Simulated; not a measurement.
# Al(111) with 4 layers of random Al-Mo, 2x2: scattering by chemical disorder, part 2 of 2

Aim: the residual resistivity of a random alloy, from Al(111) with 4 layers of random Al-Mo, 2x2 and longer regions.

unnamed code; plane-wave DFT, PBE, PAW files; ballistic transport by layer matching (Landauer), zero bias; PAW set soft_1.

So far. Step 3 (With 8 alloy layers): Over the solved energies the transmission per spin lies between 1.03 and 1.05, out of 5.53 channels of the lead on average (up to 5.59). The log calls the step of a lead's potential too much.

## (4) With 12 alloy layers

In 12 layers a share of 0.5 of the sites is given to Mo at random. A fresh draw is used; the growth of the resistance with length is what counts.

System of this step: Al(111) with 12 layers of random Al-Mo, 2x2. The cell holds 72 atoms: 48 Al and 24 Mo. Cell: a = 5.725 Å, b = 5.725 Å, c = 42.068 Å, α = 90.0°, β = 90.0°, γ = 120.0°. It derives from Al. Regions: lead, 24 atoms (24 Al); scattering region, 48 atoms (24 Mo and 24 Al). The structure is stacked along c, and the current runs across the ab planes.

input.yaml

```yaml
crystal:
  lattice:
    - [5.7246940741, 0.0, 0.0]
    - [-2.862347037, 4.957730497, 0.0]
    - [0.0, 0.0, 42.0677382451]
  atoms:
    - { symbol: Al, position: [0.0, 0.0, 0.0277777778] }
    - { symbol: Al, position: [0.0, 0.5, 0.0277777778] }
    - { symbol: Al, position: [0.5, 0.0, 0.0277777778] }
    - { symbol: Al, position: [0.5, 0.5, 0.0277777778] }
    - { symbol: Al, position: [0.1666666667, 0.3333333333, 0.0833333333] }
    - { symbol: Al, position: [0.1666666667, 0.8333333333, 0.0833333333] }
    - { symbol: Al, position: [0.6666666667, 0.3333333333, 0.0833333333] }
    - { symbol: Al, position: [0.6666666667, 0.8333333333, 0.0833333333] }
    - { symbol: Al, position: [0.3333333333, 0.1666666667, 0.1388888889] }
    - { symbol: Al, position: [0.3333333333, 0.6666666667, 0.1388888889] }
    - { symbol: Al, position: [0.8333333333, 0.1666666667, 0.1388888889] }
    - { symbol: Al, position: [0.8333333333, 0.6666666667, 0.1388888889] }
    - { symbol: Mo, position: [0.0, 0.0, 0.1944444444] }
    - { symbol: Al, position: [0.0, 0.5, 0.1944444444] }
    - { symbol: Mo, position: [0.5, 0.0, 0.1944444444] }
    - { symbol: Mo, position: [0.5, 0.5, 0.1944444444] }
    - { symbol: Mo, position: [0.1666666667, 0.3333333333, 0.25] }
    - { symbol: Al, position: [0.1666666667, 0.8333333333, 0.25] }
    - { symbol: Mo, position: [0.6666666667, 0.3333333333, 0.25] }
    - { symbol: Al, position: [0.6666666667, 0.8333333333, 0.25] }
    - { symbol: Al, position: [0.3333333333, 0.1666666667, 0.3055555556] }
    - { symbol: Al, position: [0.3333333333, 0.6666666667, 0.3055555556] }
    - { symbol: Al, position: [0.8333333333, 0.1666666667, 0.3055555556] }
    - { symbol: Al, position: [0.8333333333, 0.6666666667, 0.3055555556] }
    - { symbol: Mo, position: [0.0, 0.0, 0.3611111111] }
    - { symbol: Mo, position: [0.0, 0.5, 0.3611111111] }
    - { symbol: Al, position: [0.5, 0.0, 0.3611111111] }
    - { symbol: Al, position: [0.5, 0.5, 0.3611111111] }
    - { symbol: Mo, position: [0.1666666667, 0.3333333333, 0.4166666667] }
    - { symbol: Mo, position: [0.1666666667, 0.8333333333, 0.4166666667] }
    - { symbol: Al, position: [0.6666666667, 0.3333333333, 0.4166666667] }
    - { symbol: Al, position: [0.6666666667, 0.8333333333, 0.4166666667] }
    - { symbol: Mo, position: [0.3333333333, 0.1666666667, 0.4722222222] }
    - { symbol: Mo, position: [0.3333333333, 0.6666666667, 0.4722222222] }
    - { symbol: Mo, position: [0.8333333333, 0.1666666667, 0.4722222222] }
    - { symbol: Mo, position: [0.8333333333, 0.6666666667, 0.4722222222] }
    - { symbol: Al, position: [0.0, 0.0, 0.5277777778] }
    - { symbol: Mo, position: [0.0, 0.5, 0.5277777778] }
    - { symbol: Al, position: [0.5, 0.0, 0.5277777778] }
    - { symbol: Mo, position: [0.5, 0.5, 0.5277777778] }
    - { symbol: Mo, position: [0.1666666667, 0.3333333333, 0.5833333333] }
    - { symbol: Mo, position: [0.1666666667, 0.8333333333, 0.5833333333] }
    - { symbol: Mo, position: [0.6666666667, 0.3333333333, 0.5833333333] }
    - { symbol: Al, position: [0.6666666667, 0.8333333333, 0.5833333333] }
    - { symbol: Al, position: [0.3333333333, 0.1666666667, 0.6388888889] }
    - { symbol: Al, position: [0.3333333333, 0.6666666667, 0.6388888889] }
    - { symbol: Al, position: [0.8333333333, 0.1666666667, 0.6388888889] }
    - { symbol: Mo, position: [0.8333333333, 0.6666666667, 0.6388888889] }
    - { symbol: Al, position: [0.0, 0.0, 0.6944444444] }
    - { symbol: Al, position: [0.0, 0.5, 0.6944444444] }
    - { symbol: Al, position: [0.5, 0.0, 0.6944444444] }
    - { symbol: Al, position: [0.5, 0.5, 0.6944444444] }
    - { symbol: Al, position: [0.1666666667, 0.3333333333, 0.75] }
    - { symbol: Mo, position: [0.1666666667, 0.8333333333, 0.75] }
    - { symbol: Mo, position: [0.6666666667, 0.3333333333, 0.75] }
    - { symbol: Mo, position: [0.6666666667, 0.8333333333, 0.75] }
    - { symbol: Al, position: [0.3333333333, 0.1666666667, 0.8055555556] }
    - { symbol: Al, position: [0.3333333333, 0.6666666667, 0.8055555556] }
    - { symbol: Mo, position: [0.8333333333, 0.1666666667, 0.8055555556] }
    - { symbol: Mo, position: [0.8333333333, 0.6666666667, 0.8055555556] }
    - { symbol: Al, position: [0.0, 0.0, 0.8611111111] }
    - { symbol: Al, position: [0.0, 0.5, 0.8611111111] }
    - { symbol: Al, position: [0.5, 0.0, 0.8611111111] }
    - { symbol: Al, position: [0.5, 0.5, 0.8611111111] }
    - { symbol: Al, position: [0.1666666667, 0.3333333333, 0.9166666667] }
    - { symbol: Al, position: [0.1666666667, 0.8333333333, 0.9166666667] }
    - { symbol: Al, position: [0.6666666667, 0.3333333333, 0.9166666667] }
    - { symbol: Al, position: [0.6666666667, 0.8333333333, 0.9166666667] }
    - { symbol: Al, position: [0.3333333333, 0.1666666667, 0.9722222222] }
    - { symbol: Al, position: [0.3333333333, 0.6666666667, 0.9722222222] }
    - { symbol: Al, position: [0.8333333333, 0.1666666667, 0.9722222222] }
    - { symbol: Al, position: [0.8333333333, 0.6666666667, 0.9722222222] }
kpoints:
  mp_grid: { grid: [5, 5, 1] }
hamiltonian:
  xc: pbe
  pseudopotentials: { kind: paw, paw: { folder: soft_1 } }
scf:
  occupations: { method: fermi_dirac, width: 0.1 }
output:
  transmission:
    leads: [[0, 4]]
    kmesh: [10, 10]
    e_range: [-0.05, 0.05]
    de: 0.05
  write_potential: true
  write_density: true
  volumetric_format: npy
```

Run with:

```console
$ dft run input.yaml --threads 4 --pin off --max-ram 15360MiB --backend cpu --events-out ev --progress --plain --runs-dir out
```

Numbers of over 12 decimals in the logs are rounded to 6 here.

Log:

```text
[...]
Crystal: 72 atoms, lattice volume = 1193.945 Å³
Basis set: ecut = 420 eV, 23469 PW (Γ)
Bands: 312, of which v1, the nominal top of the filled ones, is band 240 counted from 1 (239 counted from 0)
Symmetry: 1 space group operations
[...]
k-points: 13 of 25 (time reversal used)
[...]
SCF iter   1: F=—  HF=-144787.665104 eV  |F-HF|=—  |Δ(HF+E_count)|=         —  Δρ=9.68e-2  dr2=6.70e2  ethr=3.10e-3  ⟨swp⟩=6.1  Hψ=15900  notcnv=0
[...]
SCF iter  10: F=-144745.331031 eV  HF=-144745.331031 eV  |F-HF|=7.28e-9  |Δ(HF+E_count)|=   5.66e-8  Δρ=3.73e-7  dr2=7.95e-9  ethr=2.08e-11  ⟨swp⟩=9.3  Hψ=11762  notcnv=0
SCF 1 converged in 10 iterations: F = -144745.331031 eV  dr2 = 7.95e-9
[...]
transmission: 330 of 3276 steps passed
transmission: 656 of 3276 steps passed
[...]
transmission: 3276 of 3276 steps passed
SCF converged after 10 iterations
Free energy (F): -144745.331031 eV
[...]
Internal energy: -144743.707095 eV  (E = F + TS)
E sigma→0 (E₀):  -144744.519063 eV
Entropy (-TS):   -1.623936 eV (-22.555 meV/atom)
Fermi energy:    11.652658 eV
[...]
--- Band table (eV; the first three rows and the last of 13) ---
  k-point 0: bands = [... 236 lower, 11.4453, 11.4609, 11.5218, 11.5490, 11.5921, 11.6483, 11.6982, 11.7365, ... 68 higher]
  k-point 1: bands = [... 236 lower, 11.4493, 11.5159, 11.5622, 11.6052, 11.6484, 11.6640, 11.7216, 11.7775, ... 68 higher]
  k-point 2: bands = [... 236 lower, 11.6073, 11.6315, 11.6530, 11.6855, 11.7165, 11.7493, 11.7838, 11.8345, ... 68 higher]
  k-point 12: bands = [... 236 lower, 11.4910, 11.5273, 11.5869, 11.6207, 11.6693, 11.7103, 11.7537, 11.7736, ... 68 higher]
--- Transmission ---
  basis      : 253 plane waves across, 63 finite elements along
  points     : 52, standing for a mesh of 10 x 10
[...]
channels       : 5.590000e0 a spin
[...]
junction   : crystal 0 to crystal 0, 0.70 to 40.43 Å
    transmission   : 8.211247e-1 a spin
[...]
```

The job ended after 15 min (4 threads of Arm Neoverse V1, shared host; peak memory 7.9 GiB).

This step gave:

* free energy: -144745.3310 eV
* energy at zero smearing: -144744.5191 eV
* Fermi energy: 11.65 eV
* transmission per spin nearest the Fermi level: 0.8211
* step of the lead's potential: 34.4 meV

Per spin. Transmission, zone mean against energy, zero at the Fermi level:

| energy (eV) | transmission, zone mean |
| --- | --- |
| -0.0500 | 0.809 |
| 0.0000 | 0.821 |
| 0.0500 | 0.847 |

Over the solved energies the transmission per spin lies between 0.809 and 0.847, out of 5.49 channels of the lead on average (up to 5.59). The log calls the step of a lead's potential too much.

## (5) Resistance against length

This step: plane-wave DFT, PBE, PAW files; ballistic transport by layer matching (Landauer), zero bias; residual resistivity from the slope of the area resistance, atoms on the host's lattice; PAW set soft_1.

Numbers from this step:

```yaml
resistivity: 123.6 µΩ cm
intercept: 0.3837 fΩ m²
scatter_about_the_fit: 0.1148 fΩ m²
```

Resistance, by row:

| run | length (Å) | T | channels N | RA (fΩ m²) |
| --- | --- | --- | --- | --- |
| n4 | 9.348 | 1.724 | 5.49 | 1.458 |
| n8 | 18.7 | 1.041 | 5.53 | 2.857 |
| n12 | 28.05 | 0.8257 | 5.49 | 3.769 |

Table of area resistance by length of the alloy:

| length of the alloy (Å) | area resistance (fΩ m²) |
| --- | --- |
| 9.35 | 1.46 |
| 18.70 | 2.86 |
| 28.05 | 3.77 |

The area resistance goes from 1.5 to 3.8 fΩ m² between 9.3 and 28.0 Å, a slope of 124 µΩ cm.

By hand from the end points: (3.769 − 1.458) fΩ m² / (28.05 − 9.35) Å = 124 µΩ cm, since 1 fΩ m² per Å is 1000 µΩ cm.

## (6) Results

```yaml
resistivity_from_the_slope: 124 µΩ cm
area_resistance_over_9p35_a: 1.46 fΩ m²
area_resistance_over_18p7_a: 2.86 fΩ m²
area_resistance_over_28p0_a: 3.77 fΩ m²
```

In words: The slope gives 124 µΩ cm. The points scatter by 0.11 fΩ m² about the line, with one random draw a length in a 2x2 cell, so the slope is a rough value. Read with a model of isotropic scattering on a spherical Fermi surface and the lead's 1.5×10¹⁵ S/m², this slope means a mean free path near 4.1 Å (a rough figure, since the alloy's own channel count differs); over these lengths the model's slope is within 3 % of its bulk resistivity, though a free path of a few ångströms strains the picture. The atoms sit on the host's lattice, so scattering by size misfit is left out. With 50 % of Mo, whose own structure is another, this is a hypothetical phase. A lead's potential steps by up to 37 meV from period to period, which the log calls too much, so longer leads could move the result.

[Logs are printed without paths, hosts, clocks, repeated set-up lines and the standing remarks that a program may print on its own settings, such as how far it seeks lower states.]

[Hosts, paths, dates, database ids (printed as entryN), source tags and the programs' standing remarks are cut or masked in the printed files.]
